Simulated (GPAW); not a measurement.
# N K-edge XANES of BN (Qingsongite, F-43m)

How does the N K edge of BN (Qingsongite, F-43m) move when the bonds are compressed or stretched?

Program: GPAW 26.7.0. Level of theory: X-ray absorption from dipole matrix elements to empty bands, plane-wave PAW LDA. Results are calculated unless marked as measured.

Report form: the programs' logs are mostly left out.

## (1) The starting structure

It takes space group F-43m (No. 216, cubic). The conventional cell has a = 3.615 Å, b = 3.615 Å, c = 3.615 Å, α = 90.00°, β = 90.00°, γ = 90.00°. N has 4 B at 1.57 Å nearest. B has 4 N at 1.57 Å nearest. Farther neighbours and most contacts between anions are not listed.

Coordinates:

```
N B
1.0
     0.00000    1.80750    1.80750
     1.80750    0.00000    1.80750
     1.80750    1.80750    0.00000
N B
1 1
Cartesian
  2.7113 2.7113 2.7113
  0.0000 0.0000 0.0000
```

## (2) The field without a hole

The ground state comes first: it tells whether the system has a gap, which decides how the excited electron is treated.

The input, scf.py:

```python
import numpy as np
from ase import Atoms
from ase.parallel import parprint, paropen
from gpaw import GPAW, PW, FermiDirac, Mixer, MixerDif, setup_paths
from gpaw.test import gen
setup_paths.insert(0, '.')
gen('N', name='nch1s', xcname='LDA', corehole=(1, 0, 0), write_xml=True)
from gpaw.mpi import world
world.barrier()

atoms = Atoms('NB',
    cell=[[0, 1.8075, 1.8075],
     [1.8075, 0, 1.8075],
     [1.8075, 1.8075, 0]],
    scaled_positions=[[0.75, 0.75, 0.75],
     [0, 0, 0]],
    pbc=True)
atoms.calc = calc = GPAW(legacy_gpaw=True, mode=PW(500, force_complex_dtype=True), xc='LDA', setups={0: 'nch1s'},
    kpts={'size': (12, 12, 12), 'gamma': True}, occupations=FermiDirac(0.05),
    charge=0, mixer=Mixer(0.1, 5, 50), maxiter=150,
    convergence={'density': 0.0001, 'eigenstates': 1e-6}, txt='scf.txt')
energy = atoms.get_potential_energy() + calc.get_reference_energy()
ef = calc.get_fermi_level()
out = dict(energy=energy, fermi=ef, forces=atoms.get_forces().tolist())
parprint(f'all-electron energy {energy:.4f} eV, Fermi level {ef:.4f} eV')
ev = np.array([[calc.get_eigenvalues(k, s) for k in range(len(calc.get_ibz_k_points()))] for s in range(calc.get_number_of_spins())])
out['homo'], out['lumo'], out['counts'] = ev[ev < ef].max(), ev[ev > ef].min(), sorted(set((ev < ef).sum((0, 2)).tolist()))
out['filled'] = (ev[:, 0] < ef).sum(1).tolist()
import json
with paropen('out.json', 'w') as f:
    json.dump(out, f)
```

Command:

```sh
$ OMP_NUM_THREADS=1 mpirun -n 4 gpaw python scf.py
```

Wall time 3.5 s (4 MPI ranks of Arm Neoverse V2, shared host); peak memory 0.15 GiB; 12 s of CPU time.

The mesh shows a gap of 4.29 eV, so the hole is first treated in a charged cell, without the excited electron.

## (3) Reference energy of the supercell

The photon energy needs a difference of total energies, so the cell and mesh of the coming hole run are first run without a hole.

Changes to scf.py since step 2:

```diff
@@ -10,11 +10,25 @@
 
-atoms = Atoms('NB',
-    cell=[[0, 1.8075, 1.8075],
-     [1.8075, 0, 1.8075],
-     [1.8075, 1.8075, 0]],
-    scaled_positions=[[0.75, 0.75, 0.75],
-     [0, 0, 0]],
+atoms = Atoms('N8B8',
+    cell=[[0, 3.615, 3.615],
+     [3.615, 0, 3.615],
+     [3.615, 3.615, 0]],
+    scaled_positions=[[0.375, 0.375, 0.375],
+     [0.375, 0.375, 0.875],
+     [0.375, 0.875, 0.375],
+     [0.875, 0.375, 0.375],
+     [0.375, 0.875, 0.875],
+     [0.875, 0.375, 0.875],
+     [0.875, 0.875, 0.375],
+     [0.875, 0.875, 0.875],
+     [0, 0, 0],
+     [0, 0, 0.5],
+     [0, 0.5, 0],
+     [0.5, 0, 0],
+     [0, 0.5, 0.5],
+     [0.5, 0, 0.5],
+     [0.5, 0.5, 0],
+     [0.5, 0.5, 0.5]],
     pbc=True)
 atoms.calc = calc = GPAW(legacy_gpaw=True, mode=PW(500, force_complex_dtype=True), xc='LDA', setups={0: 'nch1s'},
-    kpts={'size': (12, 12, 12), 'gamma': True}, occupations=FermiDirac(0.05),
+    kpts={'size': (4, 4, 4), 'gamma': True}, occupations=FermiDirac(0.02),
     charge=0, mixer=Mixer(0.1, 5, 50), maxiter=150,
```

The job ended after 13 s (4 MPI ranks; peak memory 0.25 GiB).

Reference energy: -17218.559 eV with the cores included.

## (4) Spectrum with FCH, N atom 1

The holes are 5.1 Å apart. In GPAW the data set carries the hole's charge, so charge=0 means a charged cell and charge=-1 a neutral one. The excited electron is left out and a uniform background balances the charge. After the field has converged, empty bands are computed with the density fixed and the dipole matrix elements are summed.

The absorber has 4 B at 1.57 Å (tetrahedral, site symmetry -43m).

The input, xas.py:

```python
import numpy as np
from ase import Atoms
from ase.parallel import parprint, paropen
from gpaw import GPAW, PW, FermiDirac, Mixer, MixerDif, setup_paths
from gpaw.test import gen
setup_paths.insert(0, '.')
gen('N', name='fch1s', xcname='LDA', corehole=(1, 0, 1), write_xml=True)
from gpaw.mpi import world
world.barrier()

atoms = Atoms('N8B8',
    cell=[[0, 3.615, 3.615],
     [3.615, 0, 3.615],
     [3.615, 3.615, 0]],
    scaled_positions=[[0.375, 0.375, 0.375],
     [0.375, 0.375, 0.875],
     [0.375, 0.875, 0.375],
     [0.875, 0.375, 0.375],
     [0.375, 0.875, 0.875],
     [0.875, 0.375, 0.875],
     [0.875, 0.875, 0.375],
     [0.875, 0.875, 0.875],
     [0, 0, 0],
     [0, 0, 0.5],
     [0, 0.5, 0],
     [0.5, 0, 0],
     [0, 0.5, 0.5],
     [0.5, 0, 0.5],
     [0.5, 0.5, 0],
     [0.5, 0.5, 0.5]],
    pbc=True)
atoms.calc = calc = GPAW(legacy_gpaw=True, mode=PW(500, force_complex_dtype=True), xc='LDA', setups={0: 'fch1s'},
    kpts={'size': (4, 4, 4), 'gamma': True}, occupations=FermiDirac(0.02),
    charge=0, mixer=Mixer(0.1, 5, 50), maxiter=150,
    convergence={'density': 0.0001, 'eigenstates': 1e-6}, txt='scf.txt')
energy = atoms.get_potential_energy() + calc.get_reference_energy()
ef = calc.get_fermi_level()
out = dict(energy=energy, fermi=ef, forces=atoms.get_forces().tolist())
parprint(f'all-electron energy {energy:.4f} eV, Fermi level {ef:.4f} eV')
ev = np.array([[calc.get_eigenvalues(k, s) for k in range(len(calc.get_ibz_k_points()))] for s in range(calc.get_number_of_spins())])
out['homo'], out['lumo'], out['counts'] = ev[ev < ef].max(), ev[ev > ef].min(), sorted(set((ev < ef).sum((0, 2)).tolist()))
out['filled'] = (ev[:, 0] < ef).sum(1).tolist()

from ase.units import Ha
from gpaw.xas import dipole_matrix_elements
nb = int(calc.get_number_of_electrons() / 2) + 59
top, nb = nb, nb + 8 + nb // 12
nscf = calc.fixed_density(kpts={'size': (6, 6, 6), 'gamma': True}, nbands=nb,
    convergence={'bands': top, 'eigenstates': 5e-3}, maxiter=60, txt='nscf.txt')
cell = atoms.cell.array
ops = [cell.T @ U.T @ np.linalg.inv(cell.T) for U in nscf.wfs.kd.symmetry.op_scc]
filled = [32]  # bands filled in the ground state, by spin
E = np.arange(-6, 34, 0.1)
fwhm = np.interp(E, [4, 25], [0.9, 3.5])
Y, X, zero, highest = 0, 0, 1e9, 1e9
for spin in range(nscf.get_number_of_spins()):
    wfs = nscf.wfs
    mine = wfs.bd.get_slice()  # this rank's bands
    A = dipole_matrix_elements(wfs.setups[0])
    eps = np.zeros((wfs.kd.nibzkpts, nb))
    d = np.zeros((3, A.shape[1], wfs.kd.nibzkpts, nb), complex)
    for kpt in wfs.kpt_u:
        if kpt.s == spin and 0 in kpt.P_ani:
            eps[kpt.k, mine] = kpt.eps_n * Ha
            d[:, :, kpt.k, mine] = (kpt.weight * wfs.nspins / 2) ** 0.5 * np.inner(A, kpt.P_ani[0])
    world.sum(eps)
    world.sum(d)
    T = np.einsum('amkn,bmkn->abkn', d, d.conj()).real
    T = sum(np.einsum('ai,ijkn,bj->abkn', R, T, R) for R in ops) / len(ops)
    empty = np.ones_like(eps, bool) & (np.arange(nb) >= filled[spin])
    zero, highest = min(zero, eps[empty].min()), min(highest, eps[:, top - 1].min())
    lines = [(eps, T, empty)] if spin == 0 else lines + [(eps, T, empty)]
for eps, T, empty in lines:
    f = np.einsum('aakn->akn', T).reshape(3, -1)
    x = eps.ravel() - zero
    w = np.interp(x, E, fwhm) / 2.35482
    g = np.exp(-0.5 * ((E[:, None] - x) / w) ** 2) / (w * (2 * np.pi) ** 0.5)
    Y = Y + (f * empty.ravel()) @ g.T
    X = X + (f * ~empty.ravel()) @ g.T
out.update(E=E.round(2).tolist(), xas=Y.tolist(), xes=X.tolist(), zero=zero, valid=highest - zero, nk=len(eps), nb=nb)
for i in range(0, len(E), 10):
    parprint(f'{E[i]:7.2f}', *(f'{v:10.3e}' for v in Y[:, i]))
import json
with paropen('out.json', 'w') as f:
    json.dump(out, f)
```

Command:

```sh
$ OMP_NUM_THREADS=1 mpirun -n 4 gpaw python xas.py
```

It took 46 s on 4 MPI ranks; peak memory 0.31 GiB; 3.1 min of CPU time.

The N K spectrum, N atom 1, full core hole (charged cell) (energy from the lowest empty level; intensity scaled to a mean of 1 over the first 20 eV):

```csv
E (eV),intensity
-2.0,0.00
-1.5,0.00
-1.0,0.00
-0.5,0.00
0.0,0.00
0.5,0.02
1.0,0.07
1.5,0.14
2.0,0.29
2.5,0.50
3.0,0.82
3.5,1.33
4.0,1.98
4.5,2.28
5.0,2.58
5.5,2.49
6.0,2.16
6.5,2.20
7.0,2.27
7.5,1.99
8.0,1.72
8.5,1.54
9.0,1.47
9.5,1.56
10.0,1.69
10.5,1.55
11.0,1.14
11.5,0.72
12.0,0.51
12.5,0.47
13.0,0.53
13.5,0.65
14.0,0.79
14.5,0.88
15.0,0.87
15.5,0.74
16.0,0.56
16.5,0.37
17.0,0.24
17.5,0.15
18.0,0.11
18.5,0.10
19.0,0.11
19.5,0.15
20.0,0.22
20.5,0.29
21.0,0.37
21.5,0.42
22.0,0.45
```

Main maxima below 21 eV (height): 5.2 eV (2.61), 6.9 eV (2.29), 10.1 eV (1.69) and 14.7 eV (0.89). A K edge sees empty p states; a tetrahedral site has σ* states alone, so there is no π* peak.

The hole costs E(hole) − E(ground) = 390.91 eV, and the lowest empty level of the hole cell on the spectrum's mesh lies at 13.73 eV, which puts the zero at 404.64 eV. One term is added: -7.76 eV, since the hole is spin-paired here and a spin-polarised one costs that much less in the free atom (computed apart). The photon energy is then 396.88 eV. The functional and the charged cell's background leave an error in such absolute values: in the free atom LDA prices this hole 3.5 eV below PBE (computed apart), and PBE is itself good to a few eV.

## (5) Reference energy of the supercell

The cell changes for the next run, so it gets a reference energy of its own.

The cell differs from the one that the last finished run ended in (a 5.112 → 5.008 Å, b 5.112 → 5.008 Å, c 5.112 → 5.008 Å).

Changes to scf.py since step 3:

```diff
@@ -11,5 +11,5 @@
 atoms = Atoms('N8B8',
-    cell=[[0, 3.615, 3.615],
-     [3.615, 0, 3.615],
-     [3.615, 3.615, 0]],
+    cell=[[0, 3.54120378, 3.54120378],
+     [3.54120378, 0, 3.54120378],
+     [3.54120378, 3.54120378, 0]],
     scaled_positions=[[0.375, 0.375, 0.375],
```

Command:

```sh
$ OMP_NUM_THREADS=1 mpirun -n 4 gpaw python scf.py
```

It took 13 s on 4 MPI ranks; peak memory 0.25 GiB.

Reference energy: -17218.448 eV with the cores included.

## (6) Spectrum with FCH, N atom 1

Shorter bonds are expected to push antibonding states and scattering resonances up, and longer ones down; the cell is scaled to test that.

Changed against the first core-hole run: volume scale from 1 to 0.94.

Changes to xas.py since step 4:

```diff
@@ -11,5 +11,5 @@
 atoms = Atoms('N8B8',
-    cell=[[0, 3.615, 3.615],
-     [3.615, 0, 3.615],
-     [3.615, 3.615, 0]],
+    cell=[[0, 3.54120378, 3.54120378],
+     [3.54120378, 0, 3.54120378],
+     [3.54120378, 3.54120378, 0]],
     scaled_positions=[[0.375, 0.375, 0.375],
@@ -45,3 +45,3 @@
 from gpaw.xas import dipole_matrix_elements
-nb = int(calc.get_number_of_electrons() / 2) + 59
+nb = int(calc.get_number_of_electrons() / 2) + 56
 top, nb = nb, nb + 8 + nb // 12
```

Command:

```sh
$ OMP_NUM_THREADS=1 mpirun -n 4 gpaw python xas.py
```

Run time: 44 s. Hardware: 4 MPI ranks; peak memory 0.31 GiB; 2.9 min of CPU time.

```csv
E (eV),first run,this run
-2.0,0.00,0.00
-1.0,0.00,0.00
0.0,0.00,0.00
1.0,0.07,0.05
2.0,0.29,0.21
3.0,0.82,0.61
4.0,1.98,1.59
5.0,2.58,2.19
6.0,2.16,1.95
7.0,2.27,1.96
8.0,1.72,1.87
9.0,1.47,1.57
10.0,1.69,1.56
11.0,1.14,1.69
12.0,0.51,0.92
13.0,0.53,0.53
14.0,0.79,0.65
15.0,0.87,0.86
16.0,0.56,0.81
17.0,0.24,0.49
18.0,0.11,0.21
19.0,0.11,0.10
20.0,0.22,0.11
21.0,0.37,0.22
22.0,0.45,0.37
```

The scaled spectrum changes by 19 % r.m.s. The highest intensity below 16 eV goes from 5.2 eV (2.61) to 5.3 eV (2.27).

The photon energy of the zero moves by +0.06 eV.

## (7) Reference energy of the supercell

The cell differs from the one that the last finished run ended in (a 5.008 → 5.061 Å, b 5.008 → 5.061 Å, c 5.008 → 5.061 Å).

Changes to scf.py since step 5:

```diff
@@ -11,5 +11,5 @@
 atoms = Atoms('N8B8',
-    cell=[[0, 3.54120378, 3.54120378],
-     [3.54120378, 0, 3.54120378],
-     [3.54120378, 3.54120378, 0]],
+    cell=[[0, 3.57848235, 3.57848235],
+     [3.57848235, 0, 3.57848235],
+     [3.57848235, 3.57848235, 0]],
     scaled_positions=[[0.375, 0.375, 0.375],
```

Command:

```sh
$ OMP_NUM_THREADS=1 mpirun -n 4 gpaw python scf.py
```

It took 13 s on 4 MPI ranks; peak memory 0.25 GiB; 52 s of CPU time.

Reference energy: -17218.593 eV with the cores included.

## (8) Spectrum with FCH, N atom 1

Changed against the first core-hole run: volume scale from 1 to 0.97.

Changes to xas.py since step 6:

```diff
@@ -11,5 +11,5 @@
 atoms = Atoms('N8B8',
-    cell=[[0, 3.54120378, 3.54120378],
-     [3.54120378, 0, 3.54120378],
-     [3.54120378, 3.54120378, 0]],
+    cell=[[0, 3.57848235, 3.57848235],
+     [3.57848235, 0, 3.57848235],
+     [3.57848235, 3.57848235, 0]],
     scaled_positions=[[0.375, 0.375, 0.375],
@@ -45,3 +45,3 @@
 from gpaw.xas import dipole_matrix_elements
-nb = int(calc.get_number_of_electrons() / 2) + 56
+nb = int(calc.get_number_of_electrons() / 2) + 58
 top, nb = nb, nb + 8 + nb // 12
```

Command:

```sh
$ OMP_NUM_THREADS=1 mpirun -n 4 gpaw python xas.py
```

Elapsed: 43 s, on 4 MPI ranks; peak memory 0.31 GiB.

| E (eV) | first run | this run |
| --- | --- | --- |
| -2.0 | 0.00 | 0.00 |
| -1.0 | 0.00 | 0.00 |
| 0.0 | 0.00 | 0.00 |
| 1.0 | 0.07 | 0.06 |
| 2.0 | 0.29 | 0.25 |
| 3.0 | 0.82 | 0.71 |
| 4.0 | 1.98 | 1.79 |
| 5.0 | 2.58 | 2.37 |
| 6.0 | 2.16 | 2.04 |
| 7.0 | 2.27 | 2.16 |
| 8.0 | 1.72 | 1.83 |
| 9.0 | 1.47 | 1.50 |
| 10.0 | 1.69 | 1.65 |
| 11.0 | 1.14 | 1.46 |
| 12.0 | 0.51 | 0.65 |
| 13.0 | 0.53 | 0.51 |
| 14.0 | 0.79 | 0.71 |
| 15.0 | 0.87 | 0.89 |
| 16.0 | 0.56 | 0.70 |
| 17.0 | 0.24 | 0.35 |
| 18.0 | 0.11 | 0.14 |
| 19.0 | 0.11 | 0.10 |
| 20.0 | 0.22 | 0.15 |
| 21.0 | 0.37 | 0.29 |

The scaled spectrum changes by 9 % r.m.s. The highest intensity below 16 eV goes from 5.2 eV (2.61) to 5.3 eV (2.44).

The photon energy of the zero moves by +0.04 eV.

## (9) Supercell without a hole, the energy reference

The cell differs from the one that the last finished run ended in (a 5.061 → 5.163 Å, b 5.061 → 5.163 Å, c 5.061 → 5.163 Å).

Changes to scf.py since step 7:

```diff
@@ -11,5 +11,5 @@
 atoms = Atoms('N8B8',
-    cell=[[0, 3.57848235, 3.57848235],
-     [3.57848235, 0, 3.57848235],
-     [3.57848235, 3.57848235, 0]],
+    cell=[[0, 3.65079441, 3.65079441],
+     [3.65079441, 0, 3.65079441],
+     [3.65079441, 3.65079441, 0]],
     scaled_positions=[[0.375, 0.375, 0.375],
```

Command:

```sh
$ OMP_NUM_THREADS=1 mpirun -n 4 gpaw python scf.py
```

It took 14 s on 4 MPI ranks; peak memory 0.25 GiB.

Reference energy: -17218.253 eV with the cores included.

## (10) Spectrum with FCH, N atom 1

Changed against the first core-hole run: volume scale from 1 to 1.03.

Changes to xas.py since step 8:

```diff
@@ -11,5 +11,5 @@
 atoms = Atoms('N8B8',
-    cell=[[0, 3.57848235, 3.57848235],
-     [3.57848235, 0, 3.57848235],
-     [3.57848235, 3.57848235, 0]],
+    cell=[[0, 3.65079441, 3.65079441],
+     [3.65079441, 0, 3.65079441],
+     [3.65079441, 3.65079441, 0]],
     scaled_positions=[[0.375, 0.375, 0.375],
@@ -45,3 +45,3 @@
 from gpaw.xas import dipole_matrix_elements
-nb = int(calc.get_number_of_electrons() / 2) + 58
+nb = int(calc.get_number_of_electrons() / 2) + 61
 top, nb = nb, nb + 8 + nb // 12
```

Command:

```sh
$ OMP_NUM_THREADS=1 mpirun -n 4 gpaw python xas.py
```

It took 50 s on 4 MPI ranks; peak memory 0.32 GiB; 3.3 min of CPU time.

| E (eV) | first run | this run |
| --- | --- | --- |
| -2.0 | 0.00 | 0.00 |
| -1.0 | 0.00 | 0.00 |
| 0.0 | 0.00 | 0.01 |
| 1.0 | 0.07 | 0.08 |
| 2.0 | 0.29 | 0.34 |
| 3.0 | 0.82 | 0.94 |
| 4.0 | 1.98 | 2.14 |
| 5.0 | 2.58 | 2.79 |
| 6.0 | 2.16 | 2.32 |
| 7.0 | 2.27 | 2.23 |
| 8.0 | 1.72 | 1.60 |
| 9.0 | 1.47 | 1.48 |
| 10.0 | 1.69 | 1.61 |
| 11.0 | 1.14 | 0.82 |
| 12.0 | 0.51 | 0.44 |
| 13.0 | 0.53 | 0.57 |
| 14.0 | 0.79 | 0.86 |
| 15.0 | 0.87 | 0.80 |
| 16.0 | 0.56 | 0.42 |
| 17.0 | 0.24 | 0.16 |
| 18.0 | 0.11 | 0.10 |
| 19.0 | 0.11 | 0.15 |
| 20.0 | 0.22 | 0.29 |
| 21.0 | 0.37 | 0.42 |
| 22.0 | 0.45 | 0.43 |

Against the first run the r.m.s. difference is 10 %. The highest intensity below 16 eV goes from 5.2 eV (2.61) to 5.1 eV (2.79).

The photon energy of the zero moves by -0.02 eV.

## (11) Reference energy of the supercell

The cell differs from the one that the last finished run ended in (a 5.163 → 5.213 Å, b 5.163 → 5.213 Å, c 5.163 → 5.213 Å).

Changes to scf.py since step 9:

```diff
@@ -11,5 +11,5 @@
 atoms = Atoms('N8B8',
-    cell=[[0, 3.65079441, 3.65079441],
-     [3.65079441, 0, 3.65079441],
-     [3.65079441, 3.65079441, 0]],
+    cell=[[0, 3.68590035, 3.68590035],
+     [3.68590035, 0, 3.68590035],
+     [3.68590035, 3.68590035, 0]],
     scaled_positions=[[0.375, 0.375, 0.375],
```

Command:

```sh
$ OMP_NUM_THREADS=1 mpirun -n 4 gpaw python scf.py
```

It took 14 s on 4 MPI ranks; peak memory 0.25 GiB; 54 s of CPU time.

Reference energy: -17217.733 eV with the cores included.

(Part 1 of 2 ends here.)

[Logs are printed without paths, hosts, clocks, repeated set-up lines and the standing remarks that a program may print on its own settings, such as how far it seeks lower states.]

[Hosts, paths, dates, database ids (printed as entryN), source tags and the programs' standing remarks are cut or masked in the printed files.]

[Lists of maxima count a maximum above −3 eV only where it reaches 4 % of the highest in the window and stands out from its surroundings by 2 % of it (1.5 % where it reaches 55 %); shoulders and weaker maxima are passed over, and of the rest the first, up to two pre-edge ones and the few strongest are named.]
